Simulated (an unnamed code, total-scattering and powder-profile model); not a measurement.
**Reading a pair distribution function**

The sample is crystalline Zn2PBr. G(r) = 4πr[ρ(r) − ρ₀] is calculated in real space: each pair gives a Gaussian of variance (Ui + Uj)(1 − δ₂/r² + Qbroad²r²) and weight bi bj/⟨b⟩², damped by exp(−(Qdamp r)²/2) and cut at Qmax. Settings: neutron weights, Uiso Br 0.0112, Zn 0.01, P 0.0129 Å², Qmax 40 Å⁻¹, Qdamp 0.006 Å⁻¹, Qbroad 0.02 Å⁻¹, δ₂ 2.5 Å², r up to 10.0 Å.

r in Å, G in Å⁻²: 1.00 -0.7, 1.20 -0.8, 1.40 -0.9, 1.60 -1.0, 1.80 -1.2, 2.00 -1.3, 2.20 -1.1, 2.40 1.7, 2.60 0.0, 2.80 -0.1, 3.00 2.3, 3.20 -0.2, 3.40 -1.9, 3.60 0.5, 3.80 4.4, 4.00 -0.4, 4.20 -1.8, 4.40 -0.6, 4.60 0.0, 4.80 -0.1, 5.00 -1.6, 5.20 -2.0, 5.40 -1.5, 5.60 0.0, 5.80 1.9, 6.00 1.7, 6.20 1.4, 6.40 2.5, 6.60 3.4, 6.80 -1.6, 7.00 -3.2, 7.20 -4.0, 7.40 -2.6, 7.60 0.9, 7.80 1.2, 8.00 0.1, 8.20 0.1, 8.40 2.6, 8.60 3.8, 8.80 -0.3, 9.00 -2.2, 9.20 -1.4, 9.40 -0.5, 9.60 -1.1, 9.80 0.2, 10.00 4.5

**Question.** Assign the peaks at low r and give the coordination.

| maximum (Å) | G (Å⁻²) | heaviest pairs near it |
| --- | --- | --- |
| 2.45 | 2.0 | Zn–P 2.453 Å, 3 per Zn on average |
| 2.98 | 2.3 | Br–Zn 2.957 Å, 6 per Br on average |
| 3.78 | 4.5 | Br–P 3.817 Å, 6 per Br on average; Zn–Zn 3.768 Å, 6 per Zn on average; Br–Br 3.768 Å, 6 per Br on average |

Weights bi bj/⟨b⟩² an atom pair: Br–Br 1.36, Br–Zn 1.14, Br–P 1.03, Zn–Zn 0.95, Zn–P 0.86, P–P 0.78.

Further pairs under 3.3 Å, not among the heaviest above: Zn–Zn 3.142 Å, 3 per Zn.

Some elements scatter nearly alike (Br and Zn; Zn and P), so their split among the neighbours comes from the model, not from G(r).

Below the shortest distance G follows −4πρ₀r with ρ₀ = 0.0519 Å⁻³, a slope of -0.652 Å⁻³. The cut at Qmax adds ripples of period 2π/Qmax = 0.16 Å.

The structure:

Space group R-3m (no. 166), a = 3.7680 Å, c = 18.8172 Å.

| site | atom | x | y | z |
| --- | --- | --- | --- | --- |
| 3a | Br | 0 | 0 | 0 |
| 6c | Zn | 0 | 0 | 0.7731 |
| 3b | P | 2/3 | 1/3 | 5/6 |

The structure is made up (other elements in a known structure type) and was relaxed with DFT (r2SCAN) in that symmetry; it need not be stable.

Cost of the run (unnamed code, cell relaxation, r2SCAN, Zn2PBr, 4 atoms, k-mesh 8×8×8, cutoff 500 eV): 16 s of wall time on 4 threads of Intel Xeon Platinum 8375C at 2.90GHz (Ice Lake), shared host.

[A formula made up here can match a known compound.]
